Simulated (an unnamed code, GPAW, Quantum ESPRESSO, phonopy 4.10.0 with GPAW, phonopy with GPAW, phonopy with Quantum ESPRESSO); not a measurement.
# Ca3Sc (Pm-3m): modes at Γ in several programs, part 2 of 2

Is this structure of Ca3Sc (Pm-3m) stable at the zone centre, and do the programs agree?

Quantum ESPRESSO 7.5; DFT PBE, scalar-relativistic, plane waves, SSSP efficiency pseudopotentials (first level; the others are named where they enter).

So far. Step 5 (From forces to phonons, Quantum ESPRESSO PBE (own cell)): The lowest optical mode at Γ lies at 135 cm⁻¹. Step 6 (Displaced cells, GPAW PBE): The largest force component is 0.069 eV/Å.

The structure was built from a prototype and need not be the compound's stable phase.

### Step 7. From forces to phonons, GPAW PBE

Level of this step: DFT PBE, scalar-relativistic, plane waves, GPAW PAW setups (phonopy 4.10.0 with GPAW).

phonons.py

```python
import numpy as np
import phonopy

ph = phonopy.load('phonopy_disp.yaml', produce_fc=False, is_nac=False)
f = np.load('forces.npy')
ph.forces = f - f.mean(axis=1, keepdims=True)
ph.produce_force_constants()
ph.symmetrize_force_constants()
ph.run_qpoints([[0, 0, 0]])
print('THz', np.round(ph.qpoints.frequencies[0], 3))
ph.set_irreps([0, 0, 0], degeneracy_tolerance=0.05)
ph.show_irreps()
```

On the command line:

```
> python phonons.py
```

Log:

```text
THz [-0.     0.     0.     4.045  4.045  4.045  4.074  4.074  4.074  5.504
  5.504  5.504]

-------------------------------
  Irreducible representations
-------------------------------
q-point: [0. 0. 0.]
Point group: m-3m
Point group at q-point: m-3m

Original rotation matrices:

     1         2         3         4         5         6
 --------  --------  --------  --------  --------  --------
  1  0  0  -1  0  0   0 -1  0   0  1  0  -1  0  0   1  0  0
  0  1  0   0 -1  0   1  0  0  -1  0  0   0 -1  0   0  1  0
  0  0  1   0  0 -1   0  0  1   0  0 -1   0  0  1   0  0 -1

     7         8         9        10        11        12
 --------  --------  --------  --------  --------  --------
  0  1  0   0 -1  0   1  0  0  -1  0  0   0 -1  0   0  1  0
 -1  0  0   1  0  0   0 -1  0   0  1  0  -1  0  0   1  0  0
  0  0  1   0  0 -1   0  0 -1   0  0  1   0  0 -1   0  0  1

    13        14        15        16        17        18
 --------  --------  --------  --------  --------  --------
 -1  0  0   1  0  0   0  1  0   0 -1  0   0  0  1   0  0 -1
  0  1  0   0 -1  0   1  0  0  -1  0  0   1  0  0  -1  0  0
  0  0 -1   0  0  1   0  0 -1   0  0  1   0  1  0   0 -1  0

    19        20        21        22        23        24
 --------  --------  --------  --------  --------  --------
  0  0  1   0  0 -1   0  0  1   0  0 -1   0  0  1   0  0 -1
  0 -1  0   0  1  0  -1  0  0   1  0  0   0  1  0   0 -1  0
  1  0  0  -1  0  0   0 -1  0   0  1  0  -1  0  0   1  0  0

    25        26        27        28        29        30
 --------  --------  --------  --------  --------  --------
  0  0 -1   0  0  1   0  0 -1   0  0  1   0  0 -1   0  0  1
  1  0  0  -1  0  0   0 -1  0   0  1  0  -1  0  0   1  0  0
  0 -1  0   0  1  0  -1  0  0   1  0  0   0  1  0   0 -1  0

    31        32        33        34        35        36
 --------  --------  --------  --------  --------  --------
  0  0 -1   0  0  1   0  1  0   0 -1  0   1  0  0  -1  0  0
[...]
37        38        39        40        41        42
 --------  --------  --------  --------  --------  --------
[...]
43        44        45        46        47        48
 --------  --------  --------  --------  --------  --------
[...]
Transformation matrix:

 1.000  0.000  0.000
 0.000  1.000  0.000
 0.000  0.000  1.000

Rotation matrices after transformation matrix:

     E         i        C4        S4       C4^2       sgh
 --------  --------  --------  --------  --------  --------
[...]
C4        S4       C4^2       sgh       C2        sgd
 --------  --------  --------  --------  --------  --------
[...]
C4^2       sgh       C2        sgd       C3        S6
 --------  --------  --------  --------  --------  --------
[...]
C2        sgd       C3        S6        C4        S4
 --------  --------  --------  --------  --------  --------
[...]
C3        S6        C2        sgd       C3        S6
 --------  --------  --------  --------  --------  --------
[...]
C4        S4        C3        S6        C4        S4
 --------  --------  --------  --------  --------  --------
[...]
0  1  0   0 -1  0   0  0  1   0  0 -1   0  0  1   0  0 -1
  1  0  0  -1  0  0   1  0  0  -1  0  0   0 -1  0   0  1  0

    C3        S6        C2        sgd       C3        S6
 --------  --------  --------  --------  --------  --------
  0 -1  0   0  1  0  -1  0  0   1  0  0   0 -1  0   0  1  0
  0  0  1   0  0 -1   0  0  1   0  0 -1   0  0 -1   0  0  1
 -1  0  0   1  0  0   0  1  0   0 -1  0   1  0  0  -1  0  0

    C2        sgd       C3        S6        C4        S4
 --------  --------  --------  --------  --------  --------
 -1  0  0   1  0  0   0  1  0   0 -1  0   1  0  0  -1  0  0
  0  0 -1   0  0  1   0  0 -1   0  0  1   0  0 -1   0  0  1
  0 -1  0   0  1  0  -1  0  0   1  0  0   0  1  0   0 -1  0

Character table:

  1 (  -0.000): T1u
    ( 3,   0.0) ( 3, 180.0) ( 1,   0.0) ( 1, 180.0) ( 1, 180.0) ( 1,   0.0)
    ( 1,   0.0) ( 1, 180.0) ( 1, 180.0) ( 1,   0.0) ( 1, 180.0) ( 1,   0.0)
    ( 1, 180.0) ( 1,   0.0) ( 1, 180.0) ( 1,   0.0) ( 0,   0.0) ( 0,   0.0)
    ( 1, 180.0) ( 1,   0.0) ( 0,   0.0) ( 0,   0.0) ( 1,   0.0) ( 1, 180.0)
    ( 0,   0.0) ( 0,   0.0) ( 1, 180.0) ( 1,   0.0) ( 0,   0.0) ( 0,   0.0)
    ( 1,   0.0) ( 1, 180.0) ( 0,   0.0) ( 0,   0.0) ( 1,   0.0) ( 1, 180.0)
    ( 0,   0.0) ( 0,   0.0) ( 1, 180.0) ( 1,   0.0) ( 0,   0.0) ( 0,   0.0)
    ( 1, 180.0) ( 1,   0.0) ( 0,   0.0) ( 0,   0.0) ( 1,   0.0) ( 1, 180.0)

  4 (   4.045): Not found. Try adjusting tolerance value in IRREPS.
    ( 6,   0.0) ( 6, 180.0) ( 0,   0.0) ( 0,   0.0) ( 2, 180.0) ( 2,   0.0)
    ( 0,   0.0) ( 0,   0.0) ( 2, 180.0) ( 2,   0.0) ( 0,   0.0) ( 0,   0.0)
    ( 2, 180.0) ( 2,   0.0) ( 0,   0.0) ( 0,   0.0) ( 0,   0.0) ( 0,   0.0)
    ( 0,   0.0) ( 0,   0.0) ( 0,   0.0) ( 0,   0.0) ( 0,   0.0) ( 0,   0.0)
    ( 0,   0.0) ( 0,   0.0) ( 0,   0.0) ( 0,   0.0) ( 0,   0.0) ( 0,   0.0)
    ( 0,   0.0) ( 0,   0.0) ( 0,   0.0) ( 0,   0.0) ( 0,   0.0) ( 0,   0.0)
    ( 0,   0.0) ( 0,   0.0) ( 0,   0.0) ( 0,   0.0) ( 0,   0.0) ( 0,   0.0)
    ( 0,   0.0) ( 0,   0.0) ( 0,   0.0) ( 0,   0.0) ( 0,   0.0) ( 0,   0.0)

 10 (   5.504): T1u
    ( 3,   0.0) ( 3, 180.0) ( 1,   0.0) ( 1, 180.0) ( 1, 180.0) ( 1,   0.0)
    ( 1,   0.0) ( 1, 180.0) ( 1, 180.0) ( 1,   0.0) ( 1, 180.0) ( 1,   0.0)
    ( 1, 180.0) ( 1,   0.0) ( 1, 180.0) ( 1,   0.0) ( 0,   0.0) ( 0,   0.0)
    ( 1, 180.0) ( 1,   0.0) ( 0,   0.0) ( 0,   0.0) ( 1,   0.0) ( 1, 180.0)
    ( 0,   0.0) ( 0,   0.0) ( 1, 180.0) ( 1,   0.0) ( 0,   0.0) ( 0,   0.0)
    ( 1,   0.0) ( 1, 180.0) ( 0,   0.0) ( 0,   0.0) ( 1,   0.0) ( 1, 180.0)
    ( 0,   0.0) ( 0,   0.0) ( 1, 180.0) ( 1,   0.0) ( 0,   0.0) ( 0,   0.0)
    ( 1, 180.0) ( 1,   0.0) ( 0,   0.0) ( 0,   0.0) ( 1,   0.0) ( 1, 180.0)
```

Numbers from this step:

```
highest optical zone-centre mode (no LO-TO term) : 183.6 cm⁻¹
lowest optical zone-centre mode                  : 134.9 cm⁻¹
```

No LO-TO term; unit eigenvectors of the mass-weighted matrix. Modes at Γ, with each element's share of the kinetic energy:

```tsv
mode	frequency (cm⁻¹)	Sc %	Ca %
1	0.0	27	73
2	0.0	27	73
3	0.0	27	73
4	134.9	68	32
5	134.9	68	32
6	134.9	68	32
7	135.9	0	100
8	135.9	0	100
9	135.9	0	100
10	183.6	4	96
11	183.6	4	96
12	183.6	4	96
```

The highest optical mode goes from 182.9 cm⁻¹ in the first level to 183.6 cm⁻¹ in the same cell.

### Step 8. Side by side: Quantum ESPRESSO PBE SSSP efficiency 45 (own cell) and GPAW PBE 500

Modes are matched by rank at each shared wavevector, so modes of unlike symmetry can be paired where their order differs.

Worked out from the results:

* root-mean-square difference: 0.41 cm⁻¹
* largest difference: 0.67 cm⁻¹

Mode numbers are those of the first run; the acoustic modes at Γ are left out. Frequencies side by side, by row:

```tsv
q (reciprocal lattice)	mode	Quantum ESPRESSO PBE SSSP efficiency 45 (own cell) (cm⁻¹)	GPAW PBE 500 (cm⁻¹)
0 0 0	4	134.7	134.9
0 0 0	5	134.7	134.9
0 0 0	6	134.7	134.9
0 0 0	7	135.7	135.9
0 0 0	8	135.7	135.9
0 0 0	9	135.7	135.9
0 0 0	10	182.9	183.6
0 0 0	11	182.9	183.6
0 0 0	12	182.9	183.6
```

The largest difference on the solved modes is 0.67 cm⁻¹, 0.37 % of the first level's highest frequency.

### Step 9. Forces on displaced atoms, GPAW PBE dzp

Atomic orbitals (dzp) on a grid make a smaller and less complete basis than plane waves.

This step: DFT PBE, scalar-relativistic, numerical atomic orbitals (dzp), GPAW PAW setups (GPAW 26.7.0).

forces.py

```python
import os
import numpy as np
from ase.io import read, write
from gpaw import GPAW, FermiDirac
from glob import glob
from ase.parallel import parprint, world

def calculator(label):
    return GPAW(mode='lcao', basis='dzp', h=0.14, xc='PBE', kpts={'size': (8, 8, 8), 'gamma': True},
                occupations=FermiDirac(0.1), convergence={'density': 1e-7}, maxiter=200, txt=label + '.txt')

forces = []
for name in sorted(glob('POSCAR-*')):
    atoms = read(name, format='vasp')
    atoms.calc = calculator(name.replace('POSCAR', 'disp'))
    forces.append(atoms.get_forces())
    parprint(name, 'energy', round(atoms.get_potential_energy(), 6), 'eV  largest force', round(float(abs(forces[-1]).max()), 5), 'eV/A', flush=True)
if world.rank == 0:
    np.save('forces.npy', np.array(forces))
```

POSCAR

```
Sc Ca
 1.0000000000000000
     5.2834929999999991    0.0000000000000000    0.0000000000000000
     0.0000000000000000    5.2834929999999991    0.0000000000000000
     0.0000000000000000    0.0000000000000000    5.2834929999999991
 Sc  Ca 
   1   3
Direct
  0.0000000000000000  0.0000000000000000  0.0000000000000000
  0.0000000000000000  0.5000000000000000  0.5000000000000000
  0.5000000000000000  0.0000000000000000  0.5000000000000000
  0.5000000000000000  0.5000000000000000  0.0000000000000000
```

displace.py

```python
import phonopy
from phonopy.interface.calculator import read_crystal_structure, write_supercells_with_displacements

cell, info = read_crystal_structure('POSCAR', interface_mode='vasp')
ph = phonopy.Phonopy(cell, supercell_matrix=[1, 1, 1], primitive_matrix='P')
ph.generate_displacements(distance=0.03)
write_supercells_with_displacements('vasp', ph.supercell, ph.supercells_with_displacements)
ph.save('phonopy_disp.yaml')
print(len(ph.supercells_with_displacements), 'displaced supercells of', len(ph.supercell), 'atoms')
```

On the command line:

```
> python displace.py
> mpirun -n 4 gpaw python forces.py
```

Log:

```text
POSCAR-001 energy -9.173685 eV  largest force 0.06662 eV/A
```

The run was cut off at its time limit.

The time allotted to this level ran out, so this level gives no phonons.

### Step 10. All levels side by side

Results are set side by side.

Optical modes at the zone centre, no LO-TO term. Levels:

```tsv
level	volume (Å³/atom)	highest (cm⁻¹)	median (cm⁻¹)	lowest optical (cm⁻¹)	imaginary modes
Quantum ESPRESSO PBE SSSP efficiency 45 (own cell)	36.87	182.9	135.7	134.7	0
GPAW PBE 500	36.87	183.6	135.9	134.9	0
```

The highest mode spans 182.9 to 183.6 cm⁻¹ over the rows.

### Step 11. Results

```yaml
space_group_after_relaxation: Pm-3m
highest_and_lowest_optical_mode_quantum_espresso_pbe_sssp_efficiency_45_own_cell: 183 and 135 cm⁻¹
highest_and_lowest_optical_mode_gpaw_pbe_500: 184 and 135 cm⁻¹
highest_optical_zone_centre_mode_no_lo_to_term_first_level: 182.9 cm⁻¹
```

**Reading.** With Quantum ESPRESSO PBE the optical modes of Ca3Sc at the zone centre run from 135 to 183 cm⁻¹, so it is stable at Γ. In the first level's cell, GPAW PBE 500 misses Quantum ESPRESSO PBE SSSP efficiency 45 by 0.22 % of its highest frequency (root mean square). Where modes are paired by rank, a crossing of modes can hide larger changes than these shares show. No phonons were obtained from GPAW PBE dzp. No row of the table has an imaginary mode at the zone centre; other wavevectors were not solved. These are harmonic frequencies at zero temperature: anharmonic shifts and linewidths and thermal expansion are left out. In a metal the frequencies hang on the k mesh and the smearing, most of all near Kohn anomalies. The runs are without spin polarisation, although the cell has an odd electron count or an open d or f shell, so a magnetic state was not tested. The structure is a hypothetical one, built on a prototype. The electrons are smeared by 0.1 eV in the forces, which acts like an electron temperature; in a metal or semimetal, modes can move by several per cent with it and with the k mesh.

[Host names and launcher messages were left out of these logs when they were recorded.]

[Logs are printed without paths, hosts, clocks, repeated set-up lines and the standing remarks that a program may print on its own settings, such as how far it seeks lower states.]

[Hosts, paths, dates, database ids (printed as entryN), source tags and the programs' standing remarks are cut or masked in the printed files.]
